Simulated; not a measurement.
# Simulated STM of Os(0001)-(√3×√3)R30°-O, hcp site, part 2 of 2

Wanted: filled- and empty-state images of Os(0001)-(√3×√3)R30°-O, hcp site.

Plane-wave DFT, PBE, built-in PAW (the session's first sound run).

So far, work function, upper face (eV): step 2 (relaxation, PBE) 5.65; step 3 (band densities for the images, PBE) 5.66; step 4 (another functional: hamiltonian.xc = "lda") 6.03.

### 5. Another functional: hamiltonian.xc = "rpbe"

This step: plane-wave DFT, RPBE, built-in PAW; Tersoff-Hamann images, but for the change named below.

The geometry is kept and the functional is RPBE; other changes against the main runs: but for the change named below files.

Input file input.yaml:

```yaml
crystal:
  lattice:
    - [4.7458192127, 0.0, 0.0]
    - [2.3729096064, 4.11, 0.0]
    - [0.0, 0.0, 24.9332504132]
  atoms:
    - { symbol: Os, position: [0.0, 0.3333333333, 0.3409102247] }
    - { symbol: Os, position: [0.3333333333, 0.6666666667, 0.3409102247] }
    - { symbol: Os, position: [0.6666666667, 0.0, 0.3409102247] }
    - { symbol: Os, position: [-1.7e-09, 0.0, 0.4276710747] }
    - { symbol: Os, position: [0.333333335, 0.3333333317, 0.4276710747] }
    - { symbol: Os, position: [0.6666666667, 0.6666666683, 0.4276710747] }
    - { symbol: Os, position: [0.0, 0.3333333333, 0.5158178712] }
    - { symbol: Os, position: [0.3333333333, 0.6666666667, 0.5158178712] }
    - { symbol: Os, position: [0.6666666667, 0.0, 0.5131542078] }
    - { symbol: Os, position: [-0.0008701964, 0.0, 0.6008274605] }
    - { symbol: Os, position: [0.3342035297, 0.3324631369, 0.6008274605] }
    - { symbol: Os, position: [0.6666666667, 0.6675368631, 0.6008274605] }
    - { symbol: O, position: [0.6666666667, 1.0, 0.6537092629] }
kpoints:
  mp_grid: { grid: [18, 18, 1] }
hamiltonian:
  xc: rpbe
scf:
  occupations: { method: fermi_dirac, width: 0.05 }
  convergence: { dr2_threshold: 1.0e-09 }
  n_extra_bands: 26
efield:
  axis: 3
  dipole_correction: true
  ramp_position: 0.97
  ramp_width: 0.06
output:
  band_densities: [{ e_range: [-0.5, 0] }, { e_range: [0, 0.5] }]
  write_potential: true
  write_density: true
  volumetric_format: npy
```

Launch:

```
> dft run input.yaml --threads 4 --pin off --max-ram 12288MiB --backend cpu --events-out ev --progress --plain --runs-dir out
```

It took 51 s on 4 threads of AMD EPYC 9R14 (Zen 4), shared host; peak memory 3.1 GiB.

This step gave:

```yaml
energy_at_zero_smearing: -137334.8308 eV
work_function_upper_face: 5.515 eV
work_function_lower_face: 5.247 eV
dipole_along_the_normal: -0.02892 e·Å
decay_constant_at_minus_0p5_v: 1.396 Å⁻¹
decay_constant_at_plus_0p5_v: 1.459 Å⁻¹
step_between_the_vacuum_levels: 0.2683 eV
```

Tip height over the top atom over a1 and a2. Constant current at the density 9.853e-07 e/Å^3, sample bias -0.5 V.

Ten even steps from '0' (3.42 Å) to '9' (3.57 Å):
```
4688752000122112
3578875210111001
2478987532111000
2468998754321000
2468999976543211
4568999998765433
5678899988887665
7788888777888887
9888876655678899
9998765433456899
9997654321124689
9987543210002468
8987532111000247
7887521011100135
6887520001221124
5787631001222113
```
Columns: a1 from 0 to 0.938; rows upwards: a2 from 0 to 0.938.

Tip height over the top atom over a1 and a2. Constant current at the density 5.287e-07 e/Å^3, sample bias +0.5 V.

Ten even steps from '_' (3.462 Å) to '@' (3.529 Å):
```
##%%%%##==::__..--**%%@@%%##****
++######++--::::--++##%%##**++==
--==******++==--==++####**==--::
..::==++**++++++****####**==..__
__..--++++******####%%%%**==::__
__..--++++******##%%%%%%##++--..
::--==++******++++##%%%%%%##++--
====**######**++====**######**++
++++##%%%%%%##++--::--==++******
****##%%%%%%##++--..__..--++++**
******####%%%%**==::____..--++++
**++++++****####**==..__..::==++
****++==--==++####**==--::--==**
####++--::::--++##%%##**++==++##
%%%%##==::__..--**%%@@%%##****##
%%@@%%**--____..==##@@@@@@######
```
Columns: a1 from 0 to 0.938; rows upwards: a2 from 0 to 0.938.

The work function comes to 5.51 eV, -0.15 eV from the first level.

### 6. A changed input

This step: plane-wave DFT, PBE, built-in PAW; Tersoff-Hamann images.

A run with a changed input: it repeats the earlier run that gave the images with kpoints.mp_grid.grid from [18, 18, 1] to [4, 4, 1]; its output block differs too.

Edit input.yaml of step 5 so:

```diff
@@ -20,5 +20,5 @@
 kpoints:
-  mp_grid: { grid: [18, 18, 1] }
+  mp_grid: { grid: [4, 4, 1] }
 hamiltonian:
-  xc: rpbe
+  xc: pbe
 scf:
```

Elapsed: 5.9 s, on 4 threads; peak memory 1.3 GiB.

```csv
quantity,this run,earlier run,difference
"work function, upper face (eV)",5.624,5.664,-0.040
"work function, lower face (eV)",5.280,5.395,-0.12
dipole along the normal (e·Å),-0.03709,-0.02898,-0.0081
decay constant at -0.5 V (Å⁻¹),1.440,1.417,0.023
"corrugation at -0.5 V, setpoint from 3.5 Å (Å)",0.2491,0.1509,0.098
decay constant at +0.5 V (Å⁻¹),1.468,1.475,-0.0068
"corrugation at +0.5 V, setpoint from 3.5 Å (Å)",0.2409,0.06512,0.18
```

What moves beyond 0.01 in its unit (for the dipole 0.5 % and 5e-5 e·Å, for corrugations under 0.1 Å a tenth of their size): dipole along the normal (-0.0081 e·Å), corrugation at +0.5 V, setpoint from 3.5 Å (+0.176 Å), work function, lower face (-0.115 eV), corrugation at -0.5 V, setpoint from 3.5 Å (+0.0981 Å) and work function, upper face (-0.0399 eV), among others.

The change shows in the results, which are not taken further.

### 7. The same run with other settings

Another changed input: it repeats the earlier run that gave the images with scf.occupations.width from 0.05 removed and scf.occupations.method from fermi_dirac to tetrahedron; its output block differs too.

Edit input.yaml of step 6 so:

```diff
@@ -20,3 +20,3 @@
 kpoints:
-  mp_grid: { grid: [4, 4, 1] }
+  mp_grid: { grid: [18, 18, 1] }
 hamiltonian:
@@ -24,3 +24,3 @@
 scf:
-  occupations: { method: fermi_dirac, width: 0.05 }
+  occupations: { method: tetrahedron }
   convergence: { dr2_threshold: 1.0e-09 }
```

It took 61 s on 4 threads; peak memory 3.1 GiB.

Numbers from this step:

- work function, upper face: 5.673 eV
- work function, lower face: 5.409 eV
- dipole along the normal: -0.02845 e·Å
- decay constant at -0.5 V: 1.413 Å⁻¹
- decay constant at +0.5 V: 1.478 Å⁻¹
- step between the vacuum levels: 0.2639 eV

Tip height over the top atom over a1 and a2. Constant current at the density 8.831e-07 e/Å^3, sample bias -0.5 V.

Ten even steps from '0' (3.42 Å) to '9' (3.57 Å):
```
4688752000122112
3578875210111001
2478987532111000
2468998764321000
2468999986543211
3568999998765433
5678999988887665
7788888777888887
9888876655678999
9998765433356899
9998654321124689
9987643210002468
8987532111000247
7887521011100135
6887520001221124
5788631001222113
```
Columns: a1 from 0 to 0.938; rows upwards: a2 from 0 to 0.938.

Tip height over the top atom over a1 and a2. Constant current at the density 4.684e-07 e/Å^3, sample bias +0.5 V.

Ten even steps from '0' (3.458 Å) to '9' (3.527 Å):
```
7998531025777656
5788753234666544
3578765445665322
1357776667765310
0246777788886410
1246777789998631
3457887778999764
5678987656789876
7789997643457887
7789998631124677
7778888641002467
7766677653101357
8765445665322357
8875323466654457
9985310257776567
9997410136787667
```
Columns: a1 from 0 to 0.938; rows upwards: a2 from 0 to 0.938.

```csv
quantity,this run,earlier run,difference
"work function, upper face (eV)",5.673,5.664,0.0091
"work function, lower face (eV)",5.409,5.395,0.014
dipole along the normal (e·Å),-0.02845,-0.02898,5.3e-4
decay constant at -0.5 V (Å⁻¹),1.413,1.417,-0.0036
"corrugation at -0.5 V, setpoint from 3.5 Å (Å)",0.1545,0.1509,0.0036
decay constant at +0.5 V (Å⁻¹),1.478,1.475,0.0029
"corrugation at +0.5 V, setpoint from 3.5 Å (Å)",0.06851,0.06512,0.0034
```

What moves beyond 0.01 in its unit (for the dipole 0.5 % and 5e-5 e·Å, for corrugations under 0.1 Å a tenth of their size): dipole along the normal (+0.000535 e·Å) and work function, lower face (+0.0141 eV).

### 8. Results

```json
{
 "work function": "5.66 eV",
 "filled states, sample bias -0.1 V, setpoint the mean density at 3.5 Å": "corrugation 0.13 Å, highest over O",
 "filled states, sample bias -0.5 V, setpoint the mean density at 3.5 Å": "corrugation 0.15 Å, highest 1.6 Å off the nearest upper atom (Os)",
 "filled states, sample bias -1 V, setpoint the mean density at 3.5 Å": "corrugation 0.11 Å, highest 1.6 Å off the nearest upper atom (Os)",
 "empty states, sample bias +0.1 V, setpoint the mean density at 3.5 Å": "corrugation 0.18 Å, highest 1.6 Å off the nearest upper atom (Os)",
 "empty states, sample bias +0.5 V, setpoint the mean density at 3.5 Å": "corrugation 0.065 Å, highest over O",
 "empty states, sample bias +1 V, setpoint the mean density at 3.5 Å": "corrugation 0.19 Å, highest over O"
}
```

**Reading.** The bright spots lie over O or, by bias and height, over a site between the upper atoms in the filled states and over a site between the upper atoms or, by bias and height, over O in the empty states, with corrugations from 0.065 to 0.19 Å. Between 3 and 5 Å the density falls as exp(−2κz) with κ from 1.37 to 1.48 Å⁻¹, so the current drops by a factor of 15 to 19 per ångström. Windows of 0.1 eV or less hold few states of the mesh, so their images are sensitive to sampling. The Tersoff-Hamann model takes an s-wave tip and leaves out forces between tip and sample. The in-plane cell was held at the value typed in, not relaxed. Spin-orbit coupling is left out, which matters for the bands of elements this heavy.

[Logs are printed without paths, hosts, clocks, repeated set-up lines and the standing remarks that a program may print on its own settings, such as how far it seeks lower states.]

[Hosts, paths, dates, database ids (printed as entryN), source tags and the programs' standing remarks are cut or masked in the printed files.]
